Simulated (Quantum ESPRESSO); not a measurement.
**Strain and the band edges of LuBi (invented, zincblende type)**

What does a small strain do to the gap and valleys of LuBi (invented, zincblende type)? The cell was relaxed beforehand at this level; its volume lies 31.7 % under that of the starting entry.

Method: DFT PBEsol, scalar-relativistic, plane waves, PseudoDojo norm-conserving pseudopotentials, in Quantum ESPRESSO 7.5.

## (1) Starting point

Symmetry: F-43m, No. 216, cubic system. The conventional cell has a = 6.873 Å, b = 6.873 Å, c = 6.873 Å, α = 90.00°, β = 90.00°, γ = 90.00°. Nearest to Lu lie 4 Bi at 2.98 Å. Nearest to Bi lie 4 Lu at 2.98 Å. Farther neighbours are not listed.

## (2) Ground state

The self-consistent density of the unstrained cell, on which its band runs build.

scf.in

```
 &control
    calculation='scf',
    prefix='x',
    outdir='./tmp',
    pseudo_dir='./pseudo',
    tprnfor=.true.,
    tstress=.true.,
 /
 &system
    ibrav=0,
    nat=2,
    ntyp=2,
    ecutwfc=100.0,
    occupations='fixed',
    nbnd=22,
 /
 &electrons
    conv_thr=1.0d-12,
    mixing_beta=0.7,
    electron_maxstep=100,
 /
ATOMIC_SPECIES
 Lu    174.9668  Lu.upf
 Bi    208.9804  Bi.upf
CELL_PARAMETERS angstrom
     0.000000000    3.436523609    3.436523609
     3.436523609    0.000000000    3.436523609
     3.436523609    3.436523609    0.000000000
ATOMIC_POSITIONS crystal
 Lu     0.000000000   0.000000000   0.000000000
 Bi     0.250000000   0.250000000   0.250000000
K_POINTS automatic
 8 8 8 0 0 0
```

On the command line:

```
$ OMP_NUM_THREADS=1 mpirun -n 4 pw.x -nk 4 -in scf.in > scf.out
```

What it wrote:

```text
Program PWSCF v.7.5

     This program is part of the open-source Quantum ESPRESSO suite
     for quantum simulation of materials; please cite
         "P. Giannozzi et al., J. Phys.:Condens. Matter 21 395502 (2009);
         "P. Giannozzi et al., J. Phys.:Condens. Matter 29 465901 (2017);
         "P. Giannozzi et al., J. Chem. Phys. 152 154105 (2020);
     in publications or presentations arising from this work. More details at

     Message from routine setup:
[...]
Total force =     0.000000     Total SCF correction =     0.000000

     Computing stress (Cartesian axis) and pressure

          total   stress  (Ry/bohr**3)                   (kbar)     P=        0.02
[...]
-0.00000000   0.00000013   0.00000000           -0.00        0.02        0.00
   0.00000000   0.00000000   0.00000013            0.00        0.00        0.02

     Writing all to output data dir ./tmp/x.save/ :
     XML data file, charge density, pseudopotentials, collected wavefunctions

   JOB DONE.
[key lines of the parts left out:]
!    total energy              =    -656.80306893 Ry
convergence has been achieved in  10 iterations
```

The job ended after 35 s (4 MPI ranks of Arm Neoverse V1, shared host; peak memory 0.15 GiB; 2.3 min of CPU time).

This step gave:

```yaml
free_energy: -8936.2610 eV
energy_per_atom: -4468.1305 eV
volume_per_atom: 40.58 Å³
pressure: 0.002 GPa
gap_on_the_ground_state_mesh: 1.420 eV
```

At this level the gap is 1.42 eV on the k-mesh of the self-consistent run, which can miss the band edges.

## (3) Curvature at the band edges

The curvature is taken from levels at small steps around each extremum, in 13 directions and at two step lengths.

bands.in

```
 &control
  verbosity = 'high'
    calculation='bands',
    prefix='x',
    outdir='./tmp',
    pseudo_dir='./pseudo',
 /
 &system
  nbnd = 28
    ibrav=0,
    nat=2,
    ntyp=2,
    ecutwfc=100.0,
    occupations='fixed',
 /
 &electrons
  diago_full_acc = .true.
  diago_thr_init = 1.0d-9
    conv_thr=1.0d-12,
    mixing_beta=0.7,
    electron_maxstep=100,
 /
ATOMIC_SPECIES
 Lu    174.9668  Lu.upf
 Bi    208.9804  Bi.upf
CELL_PARAMETERS angstrom
     0.000000000    3.436523609    3.436523609
     3.436523609    0.000000000    3.436523609
     3.436523609    3.436523609    0.000000000
ATOMIC_POSITIONS crystal
 Lu     0.000000000   0.000000000   0.000000000
 Bi     0.250000000   0.250000000   0.250000000
K_POINTS crystal
 159
   0.000000000 -0.500000000 -0.500000000 1
   0.000000000 -0.478122411 -0.478122411 1
   0.021877589 -0.500000000 -0.478122411 1
   0.021877589 -0.478122411 -0.500000000 1
   0.015469791 -0.484530209 -0.469060417 1
  -0.015469791 -0.484530209 -0.500000000 1
   0.015469791 -0.469060417 -0.484530209 1
  -0.015469791 -0.500000000 -0.484530209 1
      [... 151 more points cut here ...]
```

On the command line:

```
$ OMP_NUM_THREADS=1 mpirun -n 4 pw.x -nk 4 -in bands.in > bands.out
```

What it wrote:

```text
[banner, memory and clock lines left out]
Program PWSCF v.7.5

     Atomic positions and unit cell read from directory:
     ./tmp/x.save/

     Message from routine setup:
     using ibrav=0 with symmetry is DISCOURAGED, use correct ibrav instead

     G-vector sticks info

     bravais-lattice index     =            0
     lattice parameter (alat)  =       9.1840  a.u.
     unit-cell volume          =     547.7528 (a.u.)^3
     number of atoms/cell      =            2
     number of atomic types    =            2
     number of electrons       =        40.00
[...]
11.4083  14.5357  15.3271  17.5867

          k =-0.7071 0.0309 0.0000 (  9264 PWs)   bands (ev):

[...]
11.4178  14.5692  15.3314  17.5629

          k =-0.7071 0.0000 0.0309 (  9264 PWs)   bands (ev):

[...]
11.4178  14.5692  15.3314  17.5629

     [... levels at further points cut ...]
          k =-0.6714-0.0357-0.0357 (  9243 PWs)   bands (ev):

[...]
-13.1534  -1.4398   2.8887   2.8887   2.8962   2.8975   2.8983   2.8999
     2.9044   5.2670   7.5261   7.5896   9.0388  10.0165  11.1402  11.4349
    11.4440  14.5359  15.3202  17.4975

     XML data file, pseudopotentials, collected wavefunctions
```

Run time: 99 s. Hardware: 4 MPI ranks; peak memory 0.09 GiB.

Numbers from this step:

| Quantity | Value |
| --- | --- |
| gap | 1.420 eV |
| least direct gap at the extrema | 1.420 eV |

Principal masses from central differences at 0.008 and 0.03 1/Å; none where several bands meet, where no mass tensor could be fitted or where the gap at the point is too small for a parabola; 0.04 and 0.08 1/Å away from Γ, extrapolated to zero step, since the plane-wave count jumps with k. Band extrema:

```
      band  point  k1    k2    k3  valleys in the zone  degeneracy  E - E_VBM (eV)  direct gap there (eV)  m1 (m_e)  m2 (m_e)  m3 (m_e)  DOS mass of one valley (m_e)  conductivity mass (m_e)  non-parabolicity (1/eV)
conduction      X   0  -0.5  -0.5                    3           1            1.42                   1.42      1.06      1.08      1.08                          1.07                     1.07                        -
conduction      Γ   0     0     0                    1           1           1.808                  2.186     0.172     0.172     0.172                         0.172                    0.172                        -
   valence      X   0  -0.5  -0.5                    3           2               0                   1.42         -         -         -                             -                        -                        -
```

The refined gap is 1.420 eV, within a few meV of the value on the ground-state mesh. Spin–orbit coupling is left out, and with these heavy atoms it can move the edges and change the masses.

## (4) Ground state of the strained cell: uniform, +1 %

Uniform scaling of the cell gives the volume potentials and the stiffness against it.

The cell differs from the one that the last finished run ended in (a 4.860 → 4.909 Å, b 4.860 → 4.909 Å, c 4.860 → 4.909 Å).

scf.in: that of step 2 with these lines changed.

```diff
@@ -17,3 +17,3 @@
  &electrons
-    conv_thr=1.0d-12,
+    conv_thr=1.0d-10,
     mixing_beta=0.7,
@@ -25,5 +25,5 @@
 CELL_PARAMETERS angstrom
-     0.000000000    3.436523609    3.436523609
-     3.436523609    0.000000000    3.436523609
-     3.436523609    3.436523609    0.000000000
+     0.000000000    3.470888845    3.470888845
+     3.470888845    0.000000000    3.470888845
+     3.470888845    3.470888845    0.000000000
 ATOMIC_POSITIONS crystal
@@ -32,2 +32,2 @@
 K_POINTS automatic
- 8 8 8 0 0 0
+ 6 6 6 0 0 0
```

On the command line:

```
$ OMP_NUM_THREADS=1 mpirun -n 4 pw.x -nk 4 -in scf.in > scf.out
```

What it wrote:

```text
[banner, memory and clock lines left out]
Program PWSCF v.7.5

     Message from routine setup:
     using ibrav=0 with symmetry is DISCOURAGED, use correct ibrav instead

     G-vector sticks info

     bravais-lattice index     =            0
     lattice parameter (alat)  =       9.2759  a.u.
     unit-cell volume          =     564.3502 (a.u.)^3
     number of atoms/cell      =            2
     number of atomic types    =            2
     number of electrons       =        40.00
[...]
atom    2 type  2   force =    -0.00000000   -0.00000000    0.00000000

     Total force =     0.000000     Total SCF correction =     0.000000

     Computing stress (Cartesian axis) and pressure

          total   stress  (Ry/bohr**3)                   (kbar)     P=      -10.37
[...]
0.00000000  -0.00007047   0.00000000            0.00      -10.37        0.00
  -0.00000000   0.00000000  -0.00007047           -0.00        0.00      -10.37

     XML data file, charge density, pseudopotentials, collected wavefunctions
[key lines of the parts left out:]
!    total energy              =    -656.80243565 Ry
convergence has been achieved in   9 iterations
```

It took 18 s on 4 MPI ranks; peak memory 0.25 GiB; 71 s of CPU time.

The run ends at a pressure of -1.04 GPa.

## (5) Strained cell: uniform, +1 %

The levels at the band extrema in this cell.

bands.in

```
 &control
  verbosity = 'high'
    calculation='bands',
    prefix='x',
    outdir='./tmp',
    pseudo_dir='./pseudo',
 /
 &system
  nbnd = 27
    ibrav=0,
    nat=2,
    ntyp=2,
    ecutwfc=100.0,
    occupations='fixed',
 /
 &electrons
  diago_full_acc = .true.
  diago_thr_init = 1.0d-9
    conv_thr=1.0d-10,
    mixing_beta=0.7,
    electron_maxstep=100,
 /
ATOMIC_SPECIES
 Lu    174.9668  Lu.upf
 Bi    208.9804  Bi.upf
CELL_PARAMETERS angstrom
     0.000000000    3.470888845    3.470888845
     3.470888845    0.000000000    3.470888845
     3.470888845    3.470888845    0.000000000
ATOMIC_POSITIONS crystal
 Lu     0.000000000   0.000000000   0.000000000
 Bi     0.250000000   0.250000000   0.250000000
K_POINTS crystal
 7
   0.000000000  0.500000000  0.500000000 1
   0.500000000  0.000000000  0.500000000 1
   0.500000000  0.500000000  0.000000000 1
   0.000000000  0.000000000  0.000000000 1
   0.000000000  0.500000000  0.500000000 1
   0.500000000  0.000000000  0.500000000 1
   0.500000000  0.500000000  0.000000000 1
```

On the command line:

```
$ OMP_NUM_THREADS=1 mpirun -n 4 pw.x -nk 4 -in bands.in > bands.out
```

What it wrote:

```text
[banner, memory and clock lines left out]
Program PWSCF v.7.5

     Atomic positions and unit cell read from directory:
     ./tmp/x.save/

     Message from routine setup:
     using ibrav=0 with symmetry is DISCOURAGED, use correct ibrav instead

     G-vector sticks info

     bravais-lattice index     =            0
     lattice parameter (alat)  =       9.2759  a.u.
     unit-cell volume          =     564.3502 (a.u.)^3
     number of atoms/cell      =            2
     number of atomic types    =            2
     number of electrons       =        40.00
[...]
10.9946  14.0007  14.8173

          k = 0.0000 0.0000 0.7071 (  9528 PWs)   bands (ev):

[...]
10.9946  14.0007  14.8173

          k = 0.0000 0.0000 0.0000 (  9505 PWs)   bands (ev):

[...]
13.8920  13.8920  14.1358

     [... levels at further points cut ...]
          k = 0.0000 0.0000 0.7071 (  9528 PWs)   bands (ev):

[...]
-13.4774  -1.7434   2.4635   2.4635   2.4725   2.4725   2.4730   2.4747
     2.4790   4.9616   7.2481   7.2481   8.7017   9.5616  10.7787  10.9946
    10.9946  14.0007  14.8173

     XML data file, pseudopotentials, collected wavefunctions
```

Run time: 4.4 s. Hardware: 4 MPI ranks; peak memory 0.25 GiB; 17 s of CPU time.

From the highest filled level of the list; bands 1 to 20 are filled. Levels at the listed points:

```
 k1   k2   k3  band 18 (eV)  band 19 (eV)  band 20 (eV)  band 21 (eV)  band 22 (eV)  band 23 (eV)
  0  0.5  0.5        -2.287             0             0         1.454         2.313         3.531
0.5    0  0.5        -2.287             0             0         1.454         2.313         3.531
0.5  0.5    0        -2.287             0             0         1.454         2.313         3.531
  0    0    0       -0.3426       -0.3426       -0.3426         1.701         3.038         3.038
  0  0.5  0.5        -2.287             0             0         1.454         2.313         3.531
0.5    0  0.5        -2.287             0             0         1.454         2.313         3.531
0.5  0.5    0        -2.287             0             0         1.454         2.313         3.531
```

## (6) Ground state of the strained cell: uniform, -1 %

The same strain reversed: the difference of the two runs gives the linear term.

The cell differs from the one that the last finished run ended in (a 4.909 → 4.811 Å, b 4.909 → 4.811 Å, c 4.909 → 4.811 Å).

scf.in: that of step 4 with these lines changed.

```diff
@@ -25,5 +25,5 @@
 CELL_PARAMETERS angstrom
-     0.000000000    3.470888845    3.470888845
-     3.470888845    0.000000000    3.470888845
-     3.470888845    3.470888845    0.000000000
+     0.000000000    3.402158373    3.402158373
+     3.402158373    0.000000000    3.402158373
+     3.402158373    3.402158373    0.000000000
 ATOMIC_POSITIONS crystal
```

On the command line:

```
$ OMP_NUM_THREADS=1 mpirun -n 4 pw.x -nk 4 -in scf.in > scf.out
```

What it wrote:

```text
[banner, memory and clock lines left out]
Program PWSCF v.7.5

     Message from routine setup:
     using ibrav=0 with symmetry is DISCOURAGED, use correct ibrav instead

     G-vector sticks info

     bravais-lattice index     =            0
     lattice parameter (alat)  =       9.0922  a.u.
     unit-cell volume          =     531.4840 (a.u.)^3
     number of atoms/cell      =            2
     number of atomic types    =            2
     number of electrons       =        40.00
[...]
atom    2 type  2   force =     0.00000000   -0.00000000   -0.00000000

     Total force =     0.000000     Total SCF correction =     0.000000

     Computing stress (Cartesian axis) and pressure

          total   stress  (Ry/bohr**3)                   (kbar)     P=       11.84
[...]
-0.00000000   0.00008046  -0.00000000           -0.00       11.84       -0.00
  -0.00000000   0.00000000   0.00008046           -0.00        0.00       11.84

     XML data file, charge density, pseudopotentials, collected wavefunctions
[key lines of the parts left out:]
!    total energy              =    -656.80239082 Ry
convergence has been achieved in  10 iterations
```

Run time: 20 s. Hardware: 4 MPI ranks; peak memory 0.25 GiB.

The run ends at a pressure of 1.18 GPa.

## (7) Strained cell: uniform, -1 %

bands.in: that of step 5 with these lines changed.

```diff
@@ -26,5 +26,5 @@
 CELL_PARAMETERS angstrom
-     0.000000000    3.470888845    3.470888845
-     3.470888845    0.000000000    3.470888845
-     3.470888845    3.470888845    0.000000000
+     0.000000000    3.402158373    3.402158373
+     3.402158373    0.000000000    3.402158373
+     3.402158373    3.402158373    0.000000000
 ATOMIC_POSITIONS crystal
```

On the command line:

```
$ OMP_NUM_THREADS=1 mpirun -n 4 pw.x -nk 4 -in bands.in > bands.out
```

What it wrote:

```text
[banner, memory and clock lines left out]
Program PWSCF v.7.5

     Atomic positions and unit cell read from directory:
     ./tmp/x.save/

     Message from routine setup:
     using ibrav=0 with symmetry is DISCOURAGED, use correct ibrav instead

     G-vector sticks info

     bravais-lattice index     =            0
     lattice parameter (alat)  =       9.0922  a.u.
     unit-cell volume          =     531.4840 (a.u.)^3
     number of atoms/cell      =            2
     number of atomic types    =            2
     number of electrons       =        40.00
[...]
11.8161  15.1530  15.8635

          k = 0.0000 0.0000 0.7071 (  8984 PWs)   bands (ev):

[...]
11.8161  15.1530  15.8635

          k = 0.0000 0.0000 0.0000 (  8873 PWs)   bands (ev):

[...]
14.8336  14.8336  15.2382

     [... levels at further points cut ...]
          k = 0.0000 0.0000 0.7071 (  8984 PWs)   bands (ev):

[...]
-12.8174  -1.1129   3.3292   3.3292   3.3375   3.3375   3.3403   3.3404
     3.3408   5.5390   7.9585   7.9585   9.3418  10.3588  11.5771  11.8161
    11.8161  15.1530  15.8635

     XML data file, pseudopotentials, collected wavefunctions
```

Wall time 4.5 s (4 MPI ranks); peak memory 0.25 GiB; 17 s of CPU time.

From the highest filled level of the list; bands 1 to 20 are filled. Levels at the listed points:

```
 k1   k2   k3  band 18 (eV)  band 19 (eV)  band 20 (eV)  band 21 (eV)  band 22 (eV)  band 23 (eV)
  0  0.5  0.5         -2.42             0             0         1.383           2.4         3.619
0.5    0  0.5         -2.42             0             0         1.383           2.4         3.619
0.5  0.5    0         -2.42             0             0         1.383           2.4         3.619
  0    0    0        -0.416        -0.416        -0.416         1.916         3.102         3.102
  0  0.5  0.5         -2.42             0             0         1.383           2.4         3.619
0.5    0  0.5         -2.42             0             0         1.383           2.4         3.619
0.5  0.5    0         -2.42             0             0         1.383           2.4         3.619
```

## (8) Ground state of the strained cell: along z, +1 %

A stretch along z lowers the symmetry: it can split degenerate edges and shift valleys on the z axis against those on x and y.

The cell differs from the one that the last finished run ended in (a 4.811 → 4.884 Å, b 4.811 → 4.884 Å, c 4.811 → 4.860 Å, γ 60.0 → 59.7°).

scf.in: that of step 6 with these lines changed.

```diff
@@ -25,5 +25,5 @@
 CELL_PARAMETERS angstrom
-     0.000000000    3.402158373    3.402158373
-     3.402158373    0.000000000    3.402158373
-     3.402158373    3.402158373    0.000000000
+     0.000000000    3.436523609    3.470888845
+     3.436523609    0.000000000    3.470888845
+     3.436523609    3.436523609    0.000000000
 ATOMIC_POSITIONS crystal
```

On the command line:

```
$ OMP_NUM_THREADS=1 mpirun -n 4 pw.x -nk 4 -in scf.in > scf.out
```

What it wrote:

```text
[banner, memory and clock lines left out]
Program PWSCF v.7.5

     Message from routine setup:
     using ibrav=0 with symmetry is DISCOURAGED, use correct ibrav instead

     G-vector sticks info

     bravais-lattice index     =            0
     lattice parameter (alat)  =       9.2301  a.u.
     unit-cell volume          =     553.2303 (a.u.)^3
     number of atoms/cell      =            2
     number of atomic types    =            2
     number of electrons       =        40.00
[...]
atom    2 type  2   force =    -0.00000000    0.00000000   -0.00000000

     Total force =     0.000000     Total SCF correction =     0.000000

     Computing stress (Cartesian axis) and pressure

          total   stress  (Ry/bohr**3)                   (kbar)     P=       -3.61
[...]
0.00000000  -0.00002363   0.00000000            0.00       -3.48        0.00
  -0.00000000  -0.00000000  -0.00002644           -0.00       -0.00       -3.89

     XML data file, charge density, pseudopotentials, collected wavefunctions
[key lines of the parts left out:]
!    total energy              =    -656.80296122 Ry
convergence has been achieved in   9 iterations
```

Elapsed: 34 s, on 4 MPI ranks; peak memory 0.25 GiB; 2.2 min of CPU time.

The run ends at a pressure of -0.36 GPa.

[end of part 1 of 3]

[Launcher and loader lines and one remark on files are left out of these logs.]

[Logs are printed without paths, hosts, clocks, repeated set-up lines and the standing remarks that a program may print on its own settings, such as how far it seeks lower states.]

[Hosts, paths, dates, database ids (printed as entryN), source tags and the programs' standing remarks are cut or masked in the printed files.]
